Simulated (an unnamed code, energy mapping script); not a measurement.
# MnO in the rock-salt structure: exchange couplings from total energies, part 2 of 3

How strongly do the moments of MnO in the rock-salt structure couple under PBE+U (4 eV)? The plan is to run several orders and fit a Heisenberg model.

PBE with U = 4 eV on Mn d, ortho-atomic projectors; plane waves, U on orthogonalised atomic orbitals unless named otherwise, collinear spin, no spin–orbit coupling.

So far. Step 4 (Parallel start in cell A (4 atoms)): The run ends ferromagnetic.

### Step 5. Run 2 (compensated +−; cell A, 4 atoms)

This order reverses 8 of the 12 neighbours at 3.21 Å, 0 of the 6 neighbours at 4.54 Å and 16 of the 24 neighbours at 5.56 Å, counted for an average magnetic atom.

input.yaml reads:

```yaml
crystal:
  lattice:
    - [0.0, -2.269462111, -2.269462111]
    - [0.0, 2.269462111, -2.269462111]
    - [4.538924222, 0.0, 0.0]
  atoms:
    - { symbol: Mn, position: [0.5, 0.5, 0.5], spin: 4.5 }
    - { symbol: Mn, position: [0.0, 0.0, 0.0], spin: -4.5 }
    - { symbol: O, position: [0.5, 0.5, 0.0] }
    - { symbol: O, position: [0.0, 0.0, 0.5] }
magnetization:
  spin_polarized: true
kpoints:
  mp_grid: { grid: [11, 11, 8] }
hamiltonian:
  xc: pbe
  hubbard:
    sites:
      - { species: Mn, l: d, u_eff: 4.0 }
      - { site: 0, l: d, u_eff: 4.0, starting_ns: [{ spin: up, occupation_matrix: mn1_major }, { spin: down, occupation_matrix: mn1_minor }] }
      - { site: 1, l: d, u_eff: 4.0, starting_ns: [{ spin: up, occupation_matrix: mn1_minor }, { spin: down, occupation_matrix: mn1_major }] }
    projectors: ortho-atomic
    occupation_matrices:
      mn1_major:
        matrix:
          - [0.995, 0.0, 0.0, 0.0, 0.0]
          - [0.0, 0.999, 0.0, 0.0, 0.0]
          - [0.0, 0.0, 0.999, 0.0, 0.0]
          - [0.0, 0.0, 0.0, 0.995, 0.0]
          - [0.0, 0.0, 0.0, 0.0, 0.999]
      mn1_minor:
        matrix:
          - [0.089, 0.0, 0.0, 0.0, 0.0]
          - [0.0, 0.029, 0.0, 0.0, 0.0]
          - [0.0, 0.0, 0.029, 0.0, 0.0]
          - [0.0, 0.0, 0.0, 0.089, 0.0]
          - [0.0, 0.0, 0.0, 0.0, 0.029]
scf:
  occupations: { method: fermi_dirac, width: 0.05 }
output:
  eigenvalues: true
  write_density: true
  write_potential: true
  elf: true
  volumetric_format: npy
```

On the command line:

```sh
> dft run input.yaml --threads 4 --pin off --max-ram 8192MiB --backend cpu --events-out ev --progress --plain --runs-dir out
```

Numbers of over 12 decimals in the logs are rounded to 6 here.

The log of the run:

```text
[...]
Crystal: 4 atoms, lattice volume = 46.755 Å³
Basis set: ecut = 420 eV, 919 PW (Γ)
Bands: 31, of which v1, the nominal top of the filled ones, is band 21 counted from 1 (20 counted from 0)
Symmetry: 16 space group operations
[...]
k-points: 105 of 968
[...]
Starting moments: Σ|m| = 9 μB on 2 of 4 sites
Starting magnetic order: antiferromagnet; a translation exchanges its spin sublattices: spin-degenerate at every k-point
[...]
SCF iter   1: F=—  HF=-8932.919178 eV  |F-HF|=—  |Δ(HF+E_count)|=         —  Δρ=9.55e-2 (↑9.55e-2 ↓9.55e-2)  dr2=1.24e1  dr2_m=4.62e-1  M=0.000 μB ∫|m|=9.331 μB  β_m=1.00  ethr=3.10e-3  ⟨swp⟩=4.2  Hψ=11222  notcnv=0  defer=5
[...]
SCF iter  11: F=-8931.134320 eV  HF=-8931.134320 eV  |F-HF|=1.54e-9  |Δ(HF+E_count)|=   2.94e-8  Δρ=2.44e-6 (↑2.44e-6 ↓2.44e-6)  dr2=5.80e-10  dr2_m=2.28e-9  M=0.000 μB ∫|m|=9.713 μB  ethr=1.88e-10  ⟨swp⟩=1.8  Hψ=9683  notcnv=0
SCF 1 converged in 11 iterations: F = -8931.134320 eV  dr2 = 5.80e-10
[...]
SCF converged after 11 iterations
an eigenvalue changed by more than its tolerance at an iteration that met the thresholds in force, so the SCF went on 1 time: the last check found none over its tolerance
Magnetization: 0.0000 μB (21.0000 up, 21.0000 down)
Absolute magnetization: 9.7125 μB (∫|ρ↑−ρ↓|, with the PAW one-centre terms)
[...]
Per-site moments (μB) at R_I (Å): [(4.320035, 0.936153), (-4.320035, 0.936153), (-0.050027, 0.936153), (0.050027, 0.936153)]
Free energy (F): -8931.134320 eV
[...]
Internal energy: -8931.134294 eV  (E = F + TS)
E sigma→0 (E₀):  -8931.134307 eV
Entropy (-TS):   -0.000026 eV (-0.006 meV/atom)
Fermi energy:    11.939432 eV
[...]
--- Specified on-site occupations, and those of the state reported ---
  electrons in the specified blocks: 10.5040 specified, 10.5027 found
[...]
--- Band table (eV; the first three rows and the last of 210) ---
  k-point 0 ↑: bands = [... 17 lower, 8.3284, 9.3264, 9.3287, 9.3287, 12.1403, 14.2459, 15.5674, 15.5786, ... 6 higher]
  k-point 1 ↑: bands = [... 17 lower, 8.4029, 9.2343, 9.3372, 9.3372, 12.5545, 14.2375, 15.5771, 15.6073, ... 6 higher]
  k-point 2 ↑: bands = [... 17 lower, 8.5422, 9.1980, 9.3653, 9.3653, 13.4629, 14.2172, 15.5735, 15.6665, ... 6 higher]
  k-point 104 ↓: bands = [... 17 lower, 8.2549, 8.6225, 8.6483, 10.1850, 15.3070, 15.3260, 15.8889, 16.4583, ... 6 higher]
Occupation matrices written to <dir>
```

Elapsed: 3 s, on 4 threads of Arm Neoverse V2, shared host; peak memory 0.51 GiB.

Spin moment in the sphere by atom:

```csv
atom,spin moment in the sphere (μB)
Mn1,4.32
Mn2,-4.32
O3,-0.05
O4,0.05
```

The run ends antiferromagnetic, 44.04 meV a magnetic atom below the parallel order of its cell.

Spin density in the ac plane of the conventional cell at fractional y = 0.000, with atoms of Mn and O within 0.2 Å of it.

Ten even steps from '_' (-8.2 e/Å³) to '@' (8.2 e/Å³), each cell a mean:
```
..--====++++++++++++======::
========++++++++++++========
========++++++++++++========
======++++++++++++++++======
++++++++++++++++++++++++++++
====++++++++**##++++++++====
======++++++%%@@##++++++====
======++++++##%%**++++++====
==++++++++++++++++++++++++==
++==++++++++++++++++++++====
========++++++++++++++======
========++++++++++++========
::======++++++++++++======--
__::====++++++++++++======..
```
Columns run along a (4.5 Å), rows up along c (4.5 Å), edges of the conventional cell, whose origin can differ from the input's. Atoms in or near the plane, at fractional coordinates: Mn at (0.50, 0.50), Mn at (0.00, 0.00), O at (0.00, 0.50), O at (0.50, 0.00).

ELF in the ac plane of the conventional cell at fractional y = 0.000, with atoms of Mn and O within 0.2 Å of it. It is the smooth field of the valence electrons, not physical close to the nuclei.

Ten even steps from '_' (0.09) to '@' (0.87), each cell a mean:
```
@@##--__++@@##**%%%%::..++%%
**==..__==%%%%@@%%**..__::++
..______..==++++++::______..
::::..__________________..::
%%##==..__..----::____::**%%
%%%%##::__==####++::__==%%%%
==%%%%::..**@@@@%%--__++%%**
**%%%%::..++%%@@##--__++%%##
@@%%**..__::++++==..__==%%@@
++==::______....______..--++
__________..::::::..________
--::____::**%%%%##==..__..::
%%++::__==%%%%%%@@##::__==##
@@##--__++@@**==%%%%::..**@@
```
Columns run along a (4.5 Å), rows up along c (4.5 Å), edges of the conventional cell, whose origin can differ from the input's. Atoms in or near the plane, at fractional coordinates: Mn at (0.50, 0.50), Mn at (0.00, 0.00), O at (0.00, 0.50), O at (0.50, 0.00).

### Step 6. Order 3: parallel, cell B of 4 atoms

The parallel order again, as the reference for this cell.

This run holds the same structure in another cell (c 4.539 → 5.559 Å, α 90.0 → 73.2°, β 90.0 → 73.2°, γ 90.0 → 60.0°).

input.yaml reads:

```yaml
crystal:
  lattice:
    - [0.0, -2.269462111, -2.269462111]
    - [-2.269462111, 0.0, -2.269462111]
    - [2.269462111, 2.269462111, -4.538924222]
  atoms:
    - { symbol: Mn, position: [0.5, 0.5, 0.5], spin: 4.5 }
    - { symbol: Mn, position: [0.0, 0.0, 0.0], spin: 4.5 }
    - { symbol: O, position: [0.75, 0.75, 0.75] }
    - { symbol: O, position: [0.25, 0.25, 0.25] }
magnetization:
  spin_polarized: true
kpoints:
  mp_grid: { grid: [13, 13, 13] }
hamiltonian:
  xc: pbe
  hubbard:
    sites:
      - { species: Mn, l: d, u_eff: 4.0 }
      - { site: 0, l: d, u_eff: 4.0, starting_ns: [{ spin: up, occupation_matrix: mn1_major }, { spin: down, occupation_matrix: mn1_minor }] }
      - { site: 1, l: d, u_eff: 4.0, starting_ns: [{ spin: up, occupation_matrix: mn1_major }, { spin: down, occupation_matrix: mn1_minor }] }
    projectors: ortho-atomic
    occupation_matrices:
      mn1_major:
        matrix:
          - [0.995, 0.0, 0.0, 0.0, 0.0]
          - [0.0, 0.999, 0.0, 0.0, 0.0]
          - [0.0, 0.0, 0.999, 0.0, 0.0]
          - [0.0, 0.0, 0.0, 0.995, 0.0]
          - [0.0, 0.0, 0.0, 0.0, 0.999]
      mn1_minor:
        matrix:
          - [0.089, 0.0, 0.0, 0.0, 0.0]
          - [0.0, 0.029, 0.0, 0.0, 0.0]
          - [0.0, 0.0, 0.029, 0.0, 0.0]
          - [0.0, 0.0, 0.0, 0.089, 0.0]
          - [0.0, 0.0, 0.0, 0.0, 0.029]
scf:
  occupations: { method: fermi_dirac, width: 0.05 }
output:
  eigenvalues: true
```

The log of the run:

```text
[...]
Crystal: 4 atoms, lattice volume = 46.755 Å³
Basis set: ecut = 420 eV, 923 PW (Γ)
Bands: 31, of which v1, the nominal top of the filled ones, is band 21 counted from 1 (20 counted from 0)
Symmetry: 24 space group operations
[...]
k-points: 231 of 2197
[...]
Starting moments: Σ|m| = 9 μB on 2 of 4 sites
[...]
k-point 0 ↑: bands = [... 17 lower, 7.3920, 7.7115, 7.7115, 8.8334, 9.1914, 9.1914, 9.1914, 11.5686, ... 6 higher]
  k-point 1 ↑: bands = [... 17 lower, 7.3414, 7.7001, 7.7001, 8.8127, 9.0885, 9.2565, 9.2565, 11.5530, ... 6 higher]
  k-point 2 ↑: bands = [... 17 lower, 7.2258, 7.6668, 7.6668, 8.7545, 8.8537, 9.4292, 9.4292, 11.4764, ... 6 higher]
  k-point 230 ↓: bands = [... 17 lower, 15.0905, 15.8914, 15.9913, 16.1914, 16.2131, 16.2950, 16.3455, 16.7382, ... 6 higher]
Occupation matrices written to <dir>
[key lines of the parts left out:]
SCF converged after 11 iterations
Magnetization: 10.0000 μB (26.0000 up, 16.0000 down)
Free energy (F): -8931.046711 eV
Fermi energy:    11.749854 eV
```

Elapsed: 9.4 s, on 4 threads; peak memory 0.76 GiB; 35 s of CPU time.

The run ends ferromagnetic. For each magnetic atom its energy differs from the parallel run of the first cell by -0.15 meV, an error that one common reference would have brought in.

### Step 7. Order 4: compensated +−, cell B of 4 atoms

This order reverses 6 of the 12 neighbours at 3.21 Å, 6 of the 6 neighbours at 4.54 Å and 12 of the 24 neighbours at 5.56 Å, counted for an average magnetic atom.

Edit input.yaml of step 6 so:

```diff
@@ -7,3 +7,3 @@
     - { symbol: Mn, position: [0.5, 0.5, 0.5], spin: 4.5 }
-    - { symbol: Mn, position: [0.0, 0.0, 0.0], spin: 4.5 }
+    - { symbol: Mn, position: [0.0, 0.0, 0.0], spin: -4.5 }
     - { symbol: O, position: [0.75, 0.75, 0.75] }
@@ -20,3 +20,3 @@
       - { site: 0, l: d, u_eff: 4.0, starting_ns: [{ spin: up, occupation_matrix: mn1_major }, { spin: down, occupation_matrix: mn1_minor }] }
-      - { site: 1, l: d, u_eff: 4.0, starting_ns: [{ spin: up, occupation_matrix: mn1_major }, { spin: down, occupation_matrix: mn1_minor }] }
+      - { site: 1, l: d, u_eff: 4.0, starting_ns: [{ spin: up, occupation_matrix: mn1_minor }, { spin: down, occupation_matrix: mn1_major }] }
     projectors: ortho-atomic
```

The log of the run:

```text
[...]
Crystal: 4 atoms, lattice volume = 46.755 Å³
Basis set: ecut = 420 eV, 923 PW (Γ)
Bands: 31, of which v1, the nominal top of the filled ones, is band 21 counted from 1 (20 counted from 0)
Symmetry: 12 space group operations
[...]
k-points: 231 of 2197
[...]
Starting moments: Σ|m| = 9 μB on 2 of 4 sites
[...]
k-point 1 ↑: bands = [... 17 lower, 9.2468, 9.2468, 10.2011, 10.2011, 12.3433, 15.4237, 15.5426, 15.5426, ... 6 higher]
  k-point 2 ↑: bands = [... 17 lower, 9.1299, 9.1299, 10.3155, 10.3155, 12.6581, 15.3415, 15.5358, 15.5358, ... 6 higher]
  k-point 230 ↓: bands = [... 17 lower, 8.5658, 8.6201, 10.0497, 10.2550, 15.5995, 15.6255, 15.9658, 16.2958, ... 6 higher]
Occupation matrices written to <dir>
[key lines of the parts left out:]
SCF converged after 12 iterations
Magnetization: 0.0000 μB (21.0000 up, 21.0000 down)
Free energy (F): -8931.160507 eV
Fermi energy:    11.534146 eV
```

It took 5.5 s on 4 threads; peak memory 0.73 GiB; 21 s of CPU time.

The run ends antiferromagnetic, 56.99 meV a magnetic atom below the parallel order of its cell.

### Step 8. Order 5: parallel, cell C of 6 atoms

The parallel order again, as the reference for this cell.

input.yaml reads:

```yaml
crystal:
  lattice:
    - [0.0, -2.269462111, -2.269462111]
    - [-4.538924222, 0.0, 0.0]
    - [2.269462111, 4.538924222, -2.269462111]
  atoms:
    - { symbol: Mn, position: [0.666666667, 0.666666667, 0.333333333], spin: 4.5 }
    - { symbol: Mn, position: [0.333333333, 0.333333333, 0.666666667], spin: 4.5 }
    - { symbol: Mn, position: [0.0, 0.0, 0.0], spin: 4.5 }
    - { symbol: O, position: [0.666666667, 0.166666667, 0.333333333] }
    - { symbol: O, position: [0.333333333, 0.833333333, 0.666666667] }
    - { symbol: O, position: [0.0, 0.5, 0.0] }
magnetization:
  spin_polarized: true
kpoints:
  mp_grid: { grid: [12, 12, 12] }
hamiltonian:
  xc: pbe
  hubbard:
    sites:
      - { species: Mn, l: d, u_eff: 4.0 }
      - { site: 0, l: d, u_eff: 4.0, starting_ns: [{ spin: up, occupation_matrix: mn1_major }, { spin: down, occupation_matrix: mn1_minor }] }
      - { site: 1, l: d, u_eff: 4.0, starting_ns: [{ spin: up, occupation_matrix: mn1_major }, { spin: down, occupation_matrix: mn1_minor }] }
      - { site: 2, l: d, u_eff: 4.0, starting_ns: [{ spin: up, occupation_matrix: mn1_major }, { spin: down, occupation_matrix: mn1_minor }] }
    projectors: ortho-atomic
    occupation_matrices:
      mn1_major:
        matrix:
          - [0.995, 0.0, 0.0, 0.0, 0.0]
          - [0.0, 0.999, 0.0, 0.0, 0.0]
          - [0.0, 0.0, 0.999, 0.0, 0.0]
          - [0.0, 0.0, 0.0, 0.995, 0.0]
          - [0.0, 0.0, 0.0, 0.0, 0.999]
      mn1_minor:
        matrix:
          - [0.089, 0.0, 0.0, 0.0, 0.0]
          - [0.0, 0.029, 0.0, 0.0, 0.0]
          - [0.0, 0.0, 0.029, 0.0, 0.0]
          - [0.0, 0.0, 0.0, 0.089, 0.0]
          - [0.0, 0.0, 0.0, 0.0, 0.029]
scf:
  occupations: { method: fermi_dirac, width: 0.05 }
output:
  eigenvalues: true
```

The log of the run:

```text
[...]
Crystal: 6 atoms, lattice volume = 70.133 Å³
Basis set: ecut = 420 eV, 1371 PW (Γ)
Bands: 46, of which v1, the nominal top of the filled ones, is band 32 counted from 1 (31 counted from 0)
Symmetry: 24 space group operations
[...]
k-points: 280 of 1728
[...]
Starting moments: Σ|m| = 13.5 μB on 3 of 6 sites
[...]
k-point 0 ↑: bands = [... 28 lower, 7.6982, 7.6982, 8.8285, 8.8285, 9.0824, 9.0824, 9.1914, 9.1914, ... 10 higher]
  k-point 1 ↑: bands = [... 28 lower, 7.7258, 7.7637, 8.6346, 9.0035, 9.0458, 9.0893, 9.0908, 9.2044, ... 10 higher]
  k-point 2 ↑: bands = [... 28 lower, 7.7756, 7.8188, 8.4337, 8.9003, 8.9735, 9.0696, 9.1503, 9.2395, ... 10 higher]
  k-point 279 ↓: bands = [... 28 lower, 15.7863, 15.7863, 15.9317, 16.1770, 16.1770, 16.5319, 16.5652, 16.5700, ... 10 higher]
Occupation matrices written to <dir>
[key lines of the parts left out:]
SCF converged after 12 iterations
Magnetization: 15.0000 μB (39.0000 up, 24.0000 down)
Free energy (F): -13396.570119 eV
Fermi energy:    11.752817 eV
```

It took 32 s on 4 threads; peak memory 1.5 GiB; 2.1 min of CPU time.

The run ends ferromagnetic. For each magnetic atom its energy differs from the parallel run of the first cell by -0.16 meV, an error that one common reference would have brought in.

### Step 9. Run 6 (uncompensated ++−; cell C, 6 atoms)

This order reverses 6.67 of the 12 neighbours at 3.21 Å, 2.67 of the 6 neighbours at 4.54 Å and 8 of the 24 neighbours at 5.56 Å, counted for an average magnetic atom.

Edit input.yaml of step 8 so:

```diff
@@ -8,3 +8,3 @@
     - { symbol: Mn, position: [0.333333333, 0.333333333, 0.666666667], spin: 4.5 }
-    - { symbol: Mn, position: [0.0, 0.0, 0.0], spin: 4.5 }
+    - { symbol: Mn, position: [0.0, 0.0, 0.0], spin: -4.5 }
     - { symbol: O, position: [0.666666667, 0.166666667, 0.333333333] }
@@ -23,3 +23,3 @@
       - { site: 1, l: d, u_eff: 4.0, starting_ns: [{ spin: up, occupation_matrix: mn1_major }, { spin: down, occupation_matrix: mn1_minor }] }
-      - { site: 2, l: d, u_eff: 4.0, starting_ns: [{ spin: up, occupation_matrix: mn1_major }, { spin: down, occupation_matrix: mn1_minor }] }
+      - { site: 2, l: d, u_eff: 4.0, starting_ns: [{ spin: up, occupation_matrix: mn1_minor }, { spin: down, occupation_matrix: mn1_major }] }
     projectors: ortho-atomic
```

The log of the run:

```text
[...]
Crystal: 6 atoms, lattice volume = 70.133 Å³
Basis set: ecut = 420 eV, 1371 PW (Γ)
Bands: 46, of which v1, the nominal top of the filled ones, is band 32 counted from 1 (31 counted from 0)
Symmetry: 8 space group operations
[...]
k-points: 280 of 1728
[...]
Starting moments: Σ|m| = 13.5 μB on 3 of 6 sites
[...]
k-point 1 ↑: bands = [... 28 lower, 8.9747, 9.0898, 9.1706, 9.2765, 9.5601, 10.8685, 12.1542, 15.0169, ... 10 higher]
  k-point 2 ↑: bands = [... 28 lower, 8.9688, 8.9838, 9.0348, 9.3079, 9.7828, 10.8595, 12.5949, 15.0348, ... 10 higher]
  k-point 279 ↓: bands = [... 28 lower, 11.0174, 15.4331, 15.4721, 15.6739, 15.7671, 16.1207, 16.1700, 16.2918, ... 10 higher]
Occupation matrices written to <dir>
[key lines of the parts left out:]
SCF converged after 13 iterations
Magnetization: 5.0000 μB (34.0000 up, 29.0000 down)
Free energy (F): -13396.717527 eV
Fermi energy:    11.765154 eV
```

The job ended after 30 s (4 threads; peak memory 1.5 GiB).

The run ends ferrimagnetic, 49.23 meV a magnetic atom below the parallel order of its cell.

### Step 10. Run 7 (parallel; cell D, 6 atoms)

The parallel order again, as the reference for this cell.

This run holds the same structure in another cell (b 4.539 → 3.210 Å, c 5.559 → 7.177 Å, α 114.1 → 102.9°, β 106.8 → 102.9°).

input.yaml reads:

```yaml
crystal:
  lattice:
    - [0.0, 2.269462111, 2.269462111]
    - [0.0, 2.269462111, -2.269462111]
    - [-6.808386333, -2.269462111, 0.0]
  atoms:
    - { symbol: Mn, position: [0.0, 0.0, 0.0], spin: 4.5 }
    - { symbol: Mn, position: [0.333333333, 0.333333333, 0.666666667], spin: 4.5 }
    - { symbol: Mn, position: [0.666666667, 0.666666667, 0.333333333], spin: 4.5 }
    - { symbol: O, position: [0.833333333, 0.833333333, 0.666666667] }
    - { symbol: O, position: [0.166666667, 0.166666667, 0.333333333] }
    - { symbol: O, position: [0.5, 0.5, 0.0] }
magnetization:
  spin_polarized: true
kpoints:
  mp_grid: { grid: [12, 12, 12] }
hamiltonian:
  xc: pbe
  hubbard:
    sites:
      - { species: Mn, l: d, u_eff: 4.0 }
      - { site: 0, l: d, u_eff: 4.0, starting_ns: [{ spin: up, occupation_matrix: mn1_major }, { spin: down, occupation_matrix: mn1_minor }] }
      - { site: 1, l: d, u_eff: 4.0, starting_ns: [{ spin: up, occupation_matrix: mn1_major }, { spin: down, occupation_matrix: mn1_minor }] }
      - { site: 2, l: d, u_eff: 4.0, starting_ns: [{ spin: up, occupation_matrix: mn1_major }, { spin: down, occupation_matrix: mn1_minor }] }
    projectors: ortho-atomic
    occupation_matrices:
      mn1_major:
        matrix:
          - [0.995, 0.0, 0.0, 0.0, 0.0]
          - [0.0, 0.999, 0.0, 0.0, 0.0]
          - [0.0, 0.0, 0.999, 0.0, 0.0]
          - [0.0, 0.0, 0.0, 0.995, 0.0]
          - [0.0, 0.0, 0.0, 0.0, 0.999]
      mn1_minor:
        matrix:
          - [0.089, 0.0, 0.0, 0.0, 0.0]
          - [0.0, 0.029, 0.0, 0.0, 0.0]
          - [0.0, 0.0, 0.029, 0.0, 0.0]
          - [0.0, 0.0, 0.0, 0.089, 0.0]
          - [0.0, 0.0, 0.0, 0.0, 0.029]
scf:
  occupations: { method: fermi_dirac, width: 0.05 }
output:
  eigenvalues: true
```

The log of the run:

```text
[...]
Crystal: 6 atoms, lattice volume = 70.133 Å³
Basis set: ecut = 420 eV, 1347 PW (Γ)
Bands: 46, of which v1, the nominal top of the filled ones, is band 32 counted from 1 (31 counted from 0)
Symmetry: 48 space group operations
[...]
k-points: 163 of 1728
[...]
Starting moments: Σ|m| = 13.5 μB on 3 of 6 sites
[...]
k-point 0 ↑: bands = [... 28 lower, 7.6669, 7.6669, 9.0099, 9.0099, 9.0099, 9.0099, 9.0237, 9.0237, ... 10 higher]
  k-point 1 ↑: bands = [... 28 lower, 7.6375, 7.6936, 8.8800, 8.8800, 8.8901, 9.1192, 9.1192, 9.1270, ... 10 higher]
  k-point 2 ↑: bands = [... 28 lower, 7.6062, 7.7167, 8.7330, 8.7334, 8.7334, 9.2004, 9.2036, 9.2055, ... 10 higher]
  k-point 162 ↓: bands = [... 28 lower, 15.8934, 15.8934, 15.9316, 16.1083, 16.1083, 16.4122, 16.4122, 16.5309, ... 10 higher]
Occupation matrices written to <dir>
[key lines of the parts left out:]
SCF converged after 12 iterations
Magnetization: 15.0000 μB (39.0000 up, 24.0000 down)
Free energy (F): -13396.569551 eV
Fermi energy:    11.751686 eV
```

Elapsed: 19 s, on 4 threads; peak memory 1 GiB; 71 s of CPU time.

The run ends ferromagnetic. For each magnetic atom its energy differs from the parallel run of the first cell by 0.02 meV, an error that one common reference would have brought in.

[end of part 2 of 3]

[Logs and program files are shortened in this print: banners, set-up blocks, solver, clock and traceback lines can be left out without a mark of their own.]

[Logs are printed without paths, hosts, clocks, repeated set-up lines and the standing remarks that a program may print on its own settings, such as how far it seeks lower states.]

[Hosts, paths, dates, database ids (printed as entryN), source tags and the programs' standing remarks are cut or masked in the printed files.]

[Where a cell is said to come from a database of computed structures, the database is the Materials Project.]
